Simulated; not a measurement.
**Simulated STM of Be(0001)-(2x1)-Na surface alloy**

Aim: Tersoff-Hamann images and vacuum spectra of Be(0001)-(2x1)-Na surface alloy.

Program: an electronic-structure code. Level of theory: plane-wave DFT, PBE, built-in PAW, in the first sound run; inputs show where later runs differ. Results are calculated unless marked as measured.

## 1. Set-up

The cell holds 8 atoms: 7 Be and 1 Na. Its edges and angles: a = 4.580 Å, b = 2.290 Å, c = 23.803 Å, α = 90.0°, β = 90.0°, γ = 60.0°. Vacuum lies along c.

## 2. Relaxing the slab

The structure is relaxed first, because levels and dipoles at a surface follow the positions of the outer atoms.

File input.yaml:

```yaml
crystal:
  lattice:
    - [4.58, 0.0, 0.0]
    - [1.145, 1.9831981747, 0.0]
    - [0.0, 0.0, 23.802645]
  atoms:
    - { symbol: Be, position: [0.33333333, 0.66666667, 0.3571031707] }
    - { symbol: Be, position: [0.83333333, 0.66666667, 0.3571031707] }
    - { symbol: Be, position: [0.0, 0.0, 0.4324819784] }
    - { symbol: Be, position: [0.5, 0.0, 0.4324819784] }
    - { symbol: Be, position: [0.33333333, 0.66666667, 0.5078607861] }
    - { symbol: Be, position: [0.83333333, 0.66666667, 0.5078607861] }
    - { symbol: Be, position: [0.0, 0.0, 0.5832395938] }
    - { symbol: Na, position: [0.5, 0.0, 0.6428968293] }
kpoints:
  mp_grid: { grid: [7, 14, 1] }
hamiltonian:
  xc: pbe
scf:
  occupations: { method: fermi_dirac, width: 0.1 }
  convergence: { dr2_threshold: 1.0e-08 }
efield:
  axis: 3
  dipole_correction: true
  ramp_position: 0.97
  ramp_width: 0.06
relax:
  f_tol: 0.015
  max_steps: 90
  constraints: [{ sites: [0, 1, 2, 3] }]
output:
  write_potential: true
  write_density: true
  volumetric_format: npy
```

Command:

```
> dft run input.yaml --threads 2 --pin off --max-ram 3072MiB --backend cpu --events-out ev --progress --plain --runs-dir out
```

Numbers of over 12 decimals in the logs are rounded to 6 here.

The program printed:

```text
Engine: dft, aarch64-unknown-linux-gnu
Pseudopotentials: kind: paw
Pseudopotential: Be, paw, valence charge 2, recommended cutoff 420 eV (normal), Be.paw
Pseudopotential: Na, paw, valence charge 9, recommended cutoff 420 eV (normal), Na.paw
Functional definition: PBE
  parameter kappa = 0.804
  parameter beta = 0.066725
  exchange = pbe_x(kappa = kappa, mu = beta*pi^2/3)
  correlation = pbe_c(beta = beta)
Crystal: 8 atoms, lattice volume = 216.201 Å³
Basis set: ecut = 420 eV, 4201 PW (Γ), exchange–correlation on 64×32×320 points (8 copies of the dense FFT grid, shifted against one another)
Bands: 20, of which v1, the nominal top of the filled ones, is band 12 counted from 1 (11 counted from 0)
Symmetry: 2 space group operations
Space group: Pm (ITA 6), of the structure as read, at distance tolerance 6.0e-5 Å
k-points: 32 of 98 (time reversal used)
Non-local potential: Be, projectors of the file, l = 0: 2, l = 1: 2, l = 2: 1
Non-local potential: Na, projectors of the file, l = 0: 3, l = 1: 2, l = 2: 1
PAW form: soft (Blöchl's): semilocal exchange-correlation on the pseudo side does not see the compensation charge
PAW one-centre angular grid: Be, 110 points (default); XC on 64 Gauss nodes
PAW one-centre angular grid: Na, 110 points (default); XC on 64 Gauss nodes
Initial density: superposition of atomic densities (neutral atoms: chi_scale 0, normalization atom), corrected by the library's trained network
Initial wavefunctions: pseudopotential atomic-orbital guess
Functional: x = pbe(κ = 0.804, μ = 0.219515), c = pbe(β = 0.066725)
SCF iter   1: F=—  HF=-2132.728711 eV  |F-HF|=—  |Δ(HF+E_count)|=         —  Δρ=3.92e-3  dr2=8.48e-1  ethr=1.77e-3  p=0.157 e·Å  D=1.31e-1 V/Å  ΔV_dip=-3.12 eV  dr2_dipole=2.72e-1  V_vac-E_F(+/−)=2.10/5.22 eV  ⟨swp⟩=11.9  Hψ=5963  notcnv=0  defer=5
efield: sawtooth ramp at fractional position 0.9700 (set: `efield.ramp_position`, or a place that a band, a saddle search or an elastic batch's reference lends), width 0.0600; the density the first Hamiltonian is built on has a dipole p = 0.157 e·Å; the dipole correction subtracts the counter field D = 1.31e-1 V/Å, which shifts the + side's vacuum level by -3.12 eV against the − side's; the planar-averaged density in the ramp window peaks in size at 3.4e-5 e/Å³
preconditioner: auto → LDOS  [metal: Δε(μ)=0.028 eV  Ē_g=7.308 eV  σ=0.100 eV  W_gap=0.07  n_scr=28 (ndim 8)  ℏωp=9.8 eV  f_vac=0.527  D(μ)=1.84/eV (n_scr^D=8)  β→1.0]
SCF iter   2: F=—  HF=-2132.694836 eV  |F-HF|=—  |Δ(HF+E_count)|=   3.39e-2  Δρ=1.88e-3  dr2=4.49e-2  ethr=1.77e-3  p=0.151 e·Å  D=1.27e-1 V/Å  ΔV_dip=-3.01 eV  dr2_dipole=4.29e-4  V_vac-E_F(+/−)=2.25/5.26 eV  ⟨swp⟩=2.1  Hψ=1092  notcnv=0  defer=43
SCF iter   3: F=—  HF=-2132.689390 eV  |F-HF|=—  |Δ(HF+E_count)|=   5.45e-3  Δρ=5.09e-4  dr2=5.45e-3  ethr=1.95e-4  p=0.151 e·Å  D=1.27e-1 V/Å  ΔV_dip=-3.01 eV  dr2_dipole=1.07e-3  V_vac-E_F(+/−)=2.25/5.26 eV  ⟨swp⟩=2.4  Hψ=936  notcnv=0  defer=44
SCF iter   4: F=—  HF=-2132.689080 eV  |F-HF|=—  |Δ(HF+E_count)|=   3.10e-4  Δρ=1.05e-4  dr2=3.14e-4  ethr=2.37e-5  p=0.150 e·Å  D=1.26e-1 V/Å  ΔV_dip=-2.99 eV  dr2_dipole=7.26e-5  V_vac-E_F(+/−)=2.28/5.27 eV  ⟨swp⟩=1.9  Hψ=732  notcnv=0  defer=44
SCF iter   5: F=—  HF=-2132.689107 eV  |F-HF|=—  |Δ(HF+E_count)|=   2.70e-5  Δρ=3.93e-5  dr2=1.83e-5  ethr=1.37e-6  p=0.149 e·Å  D=1.25e-1 V/Å  ΔV_dip=-2.97 eV  dr2_dipole=6.71e-7  V_vac-E_F(+/−)=2.30/5.27 eV  ⟨swp⟩=2.0  Hψ=763  notcnv=0  defer=44
SCF iter   6: F=—  HF=-2132.689212 eV  |F-HF|=—  |Δ(HF+E_count)|=   1.05e-4  Δρ=1.45e-5  dr2=2.25e-6  ethr=7.95e-8  p=0.149 e·Å  D=1.24e-1 V/Å  ΔV_dip=-2.96 eV  dr2_dipole=2.66e-7  V_vac-E_F(+/−)=2.30/5.27 eV  ⟨swp⟩=2.2  Hψ=844  notcnv=0  defer=44
SCF iter   7: F=—  HF=-2132.689216 eV  |F-HF|=—  |Δ(HF+E_count)|=   4.34e-6  Δρ=5.41e-6  dr2=1.55e-7  ethr=9.79e-9  p=0.149 e·Å  D=1.24e-1 V/Å  ΔV_dip=-2.96 eV  dr2_dipole=7.94e-9  V_vac-E_F(+/−)=2.31/5.27 eV  ⟨swp⟩=2.4  Hψ=1009  notcnv=0  defer=43
SCF iter   8: F=-2132.689216 eV  HF=-2132.689216 eV  |F-HF|=1.93e-8  |Δ(HF+E_count)|=   1.06e-7  Δρ=1.59e-6  dr2=7.97e-9  ethr=4.35e-11  p=0.149 e·Å  D=1.24e-1 V/Å  ΔV_dip=-2.96 eV  dr2_dipole=1.40e-10  V_vac-E_F(+/−)=2.31/5.27 eV  ⟨swp⟩=8.2  Hψ=4369  notcnv=0
SCF 1 converged in 8 iterations: F = -2132.689216 eV  dr2 = 7.97e-9
  greatest PAW one-centre occupation: 1.000 electrons in one spin orbital (limit 2), on the Na atom at site 7 (counted from 0), in its partial waves of l = 1
relax step   1: F+E_penalty+E_count = -2132.68921641 eV  Δ(F+E_penalty+E_count) = +0.000e0 eV  max|allowed force component| = 5.533e-1 eV/Å  Δτ_max = 0.0000 Å  (8 SCF iters, accepted)
Initial density: handed on by an earlier stage of this run
Initial wavefunctions: those handed on with the density
iter 1 solved again at ethr=5.44e-4 eV; its pass at ethr=3.10e-3 eV (dr2=1.25e-1 eV) is discarded
SCF iter   1: F=—  HF=-2132.803895 eV  |F-HF|=—  |Δ(HF+E_count)|=         —  Δρ=3.10e-3  dr2=1.23e-1  ethr=5.44e-4  p=0.149 e·Å  D=1.24e-1 V/Å  ΔV_dip=-2.96 eV  dr2_dipole=2.25e-2  V_vac-E_F(+/−)=2.32/5.28 eV  ⟨swp⟩=1.2  Hψ=3682  notcnv=0  defer=41
efield: sawtooth ramp at fractional position 0.9700 (set: `efield.ramp_position`, or a place that a band, a saddle search or an elastic batch's reference lends), width 0.0600; the density the first Hamiltonian is built on has a dipole p = 0.149 e·Å; the dipole correction subtracts the counter field D = 1.24e-1 V/Å, which shifts the + side's vacuum level by -2.96 eV against the − side's; the planar-averaged density in the ramp window peaks in size at 8.0e-6 e/Å³
preconditioner: auto → LDOS  [metal: Δε(μ)=0.059 eV  Ē_g=7.232 eV  σ=0.100 eV  W_gap=0.15  n_scr=28 (ndim 8)  ℏωp=9.8 eV  f_vac=0.522  D(μ)=2.15/eV (n_scr^D=10)  β→1.0]
SCF iter   2: F=—  HF=-2132.784422 eV  |F-HF|=—  |Δ(HF+E_count)|=   1.95e-2  Δρ=1.35e-3  dr2=2.01e-2  ethr=5.36e-4  p=0.139 e·Å  D=1.17e-1 V/Å  ΔV_dip=-2.78 eV  dr2_dipole=6.88e-3  V_vac-E_F(+/−)=2.50/5.28 eV  ⟨swp⟩=2.2  Hψ=970  notcnv=0  defer=41
SCF iter   3: F=—  HF=-2132.783134 eV  |F-HF|=—  |Δ(HF+E_count)|=   1.29e-3  Δρ=5.35e-4  dr2=2.89e-3  ethr=8.76e-5  p=0.136 e·Å  D=1.13e-1 V/Å  ΔV_dip=-2.70 eV  dr2_dipole=1.06e-3  V_vac-E_F(+/−)=2.57/5.27 eV  ⟨swp⟩=2.1  Hψ=933  notcnv=0  defer=41
SCF iter   4: F=—  HF=-2132.782724 eV  |F-HF|=—  |Δ(HF+E_count)|=   4.10e-4  Δρ=1.28e-4  dr2=2.03e-4  ethr=1.25e-5  p=0.133 e·Å  D=1.11e-1 V/Å  ΔV_dip=-2.65 eV  dr2_dipole=1.05e-4  V_vac-E_F(+/−)=2.62/5.27 eV  ⟨swp⟩=2.1  Hψ=832  notcnv=0  defer=41
[...]
SCF iter   7: F=—  HF=-2132.840022 eV  |F-HF|=—  |Δ(HF+E_count)|=   9.98e-7  Δρ=6.04e-6  dr2=3.34e-7  ethr=6.18e-9  p=0.127 e·Å  D=1.07e-1 V/Å  ΔV_dip=-2.54 eV  dr2_dipole=7.59e-10  V_vac-E_F(+/−)=2.73/5.27 eV  ⟨swp⟩=2.4  Hψ=886  notcnv=0  defer=43
SCF iter   8: F=—  HF=-2132.840022 eV  |F-HF|=—  |Δ(HF+E_count)|=   1.50e-7  Δρ=2.42e-6  dr2=6.38e-8  ethr=1.45e-9  p=0.127 e·Å  D=1.07e-1 V/Å  ΔV_dip=-2.54 eV  dr2_dipole=5.37e-11  V_vac-E_F(+/−)=2.73/5.27 eV  ⟨swp⟩=2.2  Hψ=812  notcnv=0  defer=43
SCF iter   9: F=-2132.840022 eV  HF=-2132.840022 eV  |F-HF|=4.86e-9  |Δ(HF+E_count)|=   2.71e-8  Δρ=8.92e-7  dr2=7.19e-9  ethr=4.35e-11  p=0.127 e·Å  D=1.07e-1 V/Å  ΔV_dip=-2.54 eV  dr2_dipole=3.54e-11  V_vac-E_F(+/−)=2.73/5.27 eV  ⟨swp⟩=8.2  Hψ=4127  notcnv=0
SCF 3 converged in 9 iterations: F = -2132.840022 eV  dr2 = 7.19e-9
relax step   3: F+E_penalty+E_count = -2132.84002200 eV  Δ(F+E_penalty+E_count) = -5.715e-2 eV  max|allowed force component| = 1.677e-1 eV/Å  Δτ_max = 0.2000 Å  (9 SCF iters, accepted)
[...]
relax step   4: F+E_penalty+E_count = -2132.87599560 eV  Δ(F+E_penalty+E_count) = -3.597e-2 eV  max|allowed force component| = 7.727e-2 eV/Å  Δτ_max = 0.1940 Å  (10 SCF iters, accepted)
[...]
relax step   5: F+E_penalty+E_count = -2132.88293080 eV  Δ(F+E_penalty+E_count) = -6.935e-3 eV  max|allowed force component| = 8.357e-2 eV/Å  Δτ_max = 0.2000 Å  (8 SCF iters, accepted)
SCF iter   1: F=—  HF=-2132.885085 eV  |F-HF|=—  |Δ(HF+E_count)|=         —  Δρ=6.71e-4  dr2=4.27e-3  ethr=6.20e-5  p=0.120 e·Å  D=1.00e-1 V/Å  ΔV_dip=-2.38 eV  dr2_dipole=3.49e-4  V_vac-E_F(+/−)=2.89/5.27 eV  ⟨swp⟩=3.2  Hψ=2044  notcnv=0  defer=42
efield: sawtooth ramp at fractional position 0.9700 (set: `efield.ramp_position`, or a place that a band, a saddle search or an elastic batch's reference lends), width 0.0600; the density the first Hamiltonian is built on has a dipole p = 0.120 e·Å; the dipole correction subtracts the counter field D = 1.00e-1 V/Å, which shifts the + side's vacuum level by -2.38 eV against the − side's; the planar-averaged density in the ramp window peaks in size at 1.0e-5 e/Å³
preconditioner: auto → LDOS  [metal: Δε(μ)=0.011 eV  Ē_g=7.285 eV  σ=0.100 eV  W_gap=0.03  n_scr=28 (ndim 8)  ℏωp=9.8 eV  f_vac=0.511  D(μ)=1.98/eV (n_scr^D=8)  β→1.0]
SCF iter   2: F=—  HF=-2132.884906 eV  |F-HF|=—  |Δ(HF+E_count)|=   1.79e-4  Δρ=4.82e-4  dr2=2.73e-3  ethr=1.86e-5  p=0.120 e·Å  D=1.00e-1 V/Å  ΔV_dip=-2.38 eV  dr2_dipole=2.69e-4  V_vac-E_F(+/−)=2.89/5.27 eV  ⟨swp⟩=2.0  Hψ=1105  notcnv=0  defer=42
SCF iter   3: F=—  HF=-2132.884415 eV  |F-HF|=—  |Δ(HF+E_count)|=   4.91e-4  Δρ=6.57e-5  dr2=3.69e-5  ethr=1.19e-5  p=0.120 e·Å  D=1.00e-1 V/Å  ΔV_dip=-2.38 eV  dr2_dipole=1.29e-5  V_vac-E_F(+/−)=2.89/5.27 eV  ⟨swp⟩=2.1  Hψ=730  notcnv=0  defer=42
SCF iter   4: F=—  HF=-2132.884656 eV  |F-HF|=—  |Δ(HF+E_count)|=   2.41e-4  Δρ=2.48e-5  dr2=3.98e-6  ethr=1.60e-7  p=0.119 e·Å  D=1.00e-1 V/Å  ΔV_dip=-2.38 eV  dr2_dipole=2.18e-6  V_vac-E_F(+/−)=2.89/5.27 eV  ⟨swp⟩=2.1  Hψ=855  notcnv=0  defer=42
SCF iter   5: F=—  HF=-2132.884663 eV  |F-HF|=—  |Δ(HF+E_count)|=   6.23e-6  Δρ=5.37e-6  dr2=1.50e-7  ethr=1.73e-8  p=0.119 e·Å  D=9.99e-2 V/Å  ΔV_dip=-2.38 eV  dr2_dipole=1.64e-9  V_vac-E_F(+/−)=2.89/5.27 eV  ⟨swp⟩=2.4  Hψ=824  notcnv=0  defer=42
SCF iter   6: F=—  HF=-2132.884663 eV  |F-HF|=—  |Δ(HF+E_count)|=   4.61e-8  Δρ=1.84e-6  dr2=3.56e-8  ethr=6.53e-10  p=0.119 e·Å  D=9.99e-2 V/Å  ΔV_dip=-2.38 eV  dr2_dipole=2.58e-9  V_vac-E_F(+/−)=2.89/5.27 eV  ⟨swp⟩=2.4  Hψ=987  notcnv=0  defer=42
SCF iter   7: F=-2132.884663 eV  HF=-2132.884663 eV  |F-HF|=7.54e-10  |Δ(HF+E_count)|=   1.61e-8  Δρ=9.23e-7  dr2=5.72e-9  ethr=4.35e-11  p=0.119 e·Å  D=9.99e-2 V/Å  ΔV_dip=-2.38 eV  dr2_dipole=3.38e-10  V_vac-E_F(+/−)=2.89/5.27 eV  ⟨swp⟩=9.8  Hψ=3649  notcnv=0
SCF 6 converged in 7 iterations: F = -2132.884663 eV  dr2 = 5.72e-9
relax step   6: F+E_penalty+E_count = -2132.88466263 eV  Δ(F+E_penalty+E_count) = -1.732e-3 eV  max|allowed force component| = 8.949e-3 eV/Å  Δτ_max = 0.0263 Å  (7 SCF iters, accepted)
NSCF: frozen V_eff on 32 k-points
the band table was solved once a step of the walk had ended and its energy, with any forces and stress, was formed, with the checks that follow a solve (5209 applications of the Hamiltonian). They found nothing against the state; the energy, forces and stress were not computed again (output.eigenvalues in the input reference)
WARN: The output density's exchange-correlation potential varies sharply where the density is thin. Do not read a vacuum level from v_tot or v_xc, or from such a field of the output density. On a cell that repeats whose density bears no net charge and no dipole along the vacuum's axis use v_es (v_loc + v_h of the components); under efield.dipole_correction with no amplitude use v_es + v_field, which holds any externa [...]
SCF converged after 7 iterations
Free energy (F): -2132.884663 eV
Harris-Foulkes:  -2132.884663 eV  (|F-HF|=7.54e-10)
Internal energy: -2132.822178 eV  (E = F + TS)
E sigma→0 (E₀):  -2132.853420 eV
Entropy (-TS):   -0.062485 eV (-7.811 meV/atom)
Fermi energy:    -0.080942 eV
Dipole field:    D = 0.099900 V/Å  (p = 0.119360 e·Å, saw-weighted, corrected)
Work function:   Φ+ = 2.8899 eV   Φ− = 5.2679 eV
Levels:          The Fermi level and band energies are counted from a zero that moves with the ramp; work functions are not
--- Per-component energies (eV) ---
  E_band       = -321.791584
  E_kinetic    = 256.169481
  E_local      = -8909.111561  (includes V_loc(G=0)·N_el)
  E_nonlocal   = 147.015322
  E_hartree    = 4212.109074
  E_xc         = -172.141621
  E_vxc        = -188.798176  (∫ρ·V_xc dr)
  E_paw        = -679.825272  (= ΣΔE_a)
  E_vpaw       = -49.481553  (= ΣTr[D̂ρ^β])
  E_aug_tail   = -0.000029  (compensation charges beyond the density's cutoff)
  E_efield     = 0.005962  (sawtooth field / dipole correction)
  E_vefield    = -1.805036  (∫n·V_field dr)
  E_ewald      = 3012.956467
  E_smearing   = -0.062485  (= −TS)
  E_closure    = -0.000000  (closes the sum)
  Σ components = -2132.884663   (vs F -2132.884663, Δ=0.00e0)
--- Forces (eV/Å), atoms counted from 1 ---
  atom   1  Be     0.00642622    -0.00371018    -0.00946177
  atom   2  Be     0.02714700    -0.01567333    -0.19817328
  atom   3  Be     0.10860799    -0.06270485    -0.01619736
  atom   4  Be    -0.15367364     0.08872352     0.22547024
  atom   5  Be     0.00655764    -0.00378606    -0.00372443
  atom   6  Be     0.00258764    -0.00149398     0.00894867
  atom   7  Be     0.00161641    -0.00093324    -0.00519305
  atom   8  Na     0.00071706    -0.00041399    -0.00168624
  max |Σ_I F_I| component: 1.72e-5 eV/Å
--- Band table (eV; the first three rows and the last of 32) ---
  k-point 0: bands = [... 8 lower, -3.5173, -2.7624, -2.4125, -1.9741, -0.3078, 1.2915, 2.0279, 2.4410, ... 4 higher]
  k-point 1: bands = [... 8 lower, -3.3558, -2.7383, -2.2230, -1.6605, -0.1367, 1.1552, 2.2107, 2.6266, ... 4 higher]
  k-point 2: bands = [... 8 lower, -2.9265, -2.7758, -1.6796, -0.9913, 0.3614, 1.0916, 2.8310, 3.1732, ... 4 higher]
  k-point 31: bands = [... 8 lower, -4.3499, -3.6061, -2.0484, -0.9563, -0.2915, 0.5470, 2.0120, 2.4431, ... 4 higher]
--- Relaxed structure (6 steps of the walk, 6 accepted, 0 SCFs on fresh bases) ---
  F+E_penalty+E_count = -2132.88466263 eV   max|allowed force component| = 8.949e-3 eV/Å
  atoms:
    - { symbol: Be, position: [0.333333, 0.66666667, 0.357103] }
    - { symbol: Be, position: [0.833333, 0.66666667, 0.357103] }
    - { symbol: Be, position: [0.0, 0.0, 0.432482] }
    - { symbol: Be, position: [0.5, 0, 0.432482] }
    - { symbol: Be, position: [0.338043, 0.661957, 0.512952] }
    - { symbol: Be, position: [0.838231, 0.661769, 0.506472] }
    - { symbol: Be, position: [-0.151947, 0.151947, 0.580639] }
    - { symbol: Na, position: [0.347642, 0.152358, 0.656182] }
```

Run time: 81 s. Hardware: 2 threads of Arm Neoverse N1, shared host; peak memory 0.46 GiB; 2.2 min of CPU time.

The steps of the relaxation:

```tsv
step	energy less that of the first step (eV)	largest force component (eV/Å)
1	0.0000	0.5533
2	-0.0937	0.2264
3	-0.1508	0.1677
4	-0.1868	0.0773
5	-0.1937	0.0836
6	-0.1954	0.0089
```

Forces are held to the 2 operations that the run works with; a distortion that breaks them can't arise in this run.

The atoms that moved most (Å):

```tsv
atom	dx	dy	dz	length
Na8	-0.523	0.302	0.316	0.682
Be7	-0.522	0.301	-0.062	0.606
Be5	0.016	-0.009	0.121	0.123
Be6	0.017	-0.010	-0.033	0.038
```

Numbers from this step:

```
energy at zero smearing        : -2132.8534 eV
work function, upper face      : 2.890 eV
work function, lower face      : 5.268 eV
dipole along the normal        : 0.1194 e·Å
step between the vacuum levels : -2.378 eV
```

The relaxation took 6 steps and lowered the energy by 0.20 eV; the largest force on the free atoms ends at 0.0089 eV/Å.

The work function of the upper face is 2.89 eV.

(Part 1 of 3 ends here.)

[Logs are printed without paths, hosts, clocks, repeated set-up lines and the standing remarks that a program may print on its own settings, such as how far it seeks lower states.]

[Hosts, paths, dates, database ids (printed as entryN), source tags and the programs' standing remarks are cut or masked in the printed files.]
